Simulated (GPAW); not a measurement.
```cif
data_al4cl
_symmetry_space_group_name_H-M 'P 1'
_symmetry_Int_Tables_number 1
_cell_length_a 2.8638
_cell_length_b 2.8638
_cell_length_c 23.2506
_cell_angle_alpha 90.000
_cell_angle_beta 90.000
_cell_angle_gamma 90.000
_cell_volume 190.68
loop_
_atom_site_label
_atom_site_type_symbol
_atom_site_fract_x
_atom_site_fract_y
_atom_site_fract_z
_atom_site_occupancy
Al1 Al 0.50000 0.50000 0.34408 1
Al2 Al 0.00000 0.00000 0.43117 1
Al3 Al 0.50000 0.50000 0.51686 1
Al4 Al 0.00000 0.00000 0.60032 1
Cl5 Cl 0.50000 0.50000 0.67050 1
_calc_subject 'Work function of Cl/Al(100) at several levels'
_calc_method 'GPAW, PAW setups; slab in vacuum (and 2 further levels or steps)'
_calc_program 'GPAW 26.7.0'
_calc_settings_of_one_run 'mode pw, cutoff 400 eV, PBE, k mesh (11, 11), fermi-dirac smearing, smearing width 0.1 eV, nbands 200, dipole on, probe 5.8 Å'
_calc_cost '10 runs, 15 min in all on 1 thread of Arm Neoverse V2, shared host (the runs of this entry)'
_calc_notes 'The in-plane lattice was kept as typed, which isn’t the functional’s own and leaves some strain; spin-orbit coupling and temperature are left out.'
_calc_work_function_upper_and_lower_face '4.285 and 4.074 eV'
_calc_dipole_along_the_normal '-0.00956 e Å'
```

[Logs are printed without paths, hosts, clocks, repeated set-up lines and the standing remarks that a program may print on its own settings, such as how far it seeks lower states.]

[Hosts, paths, dates, database ids (printed as entryN), source tags and the programs' standing remarks are cut or masked in the printed files.]
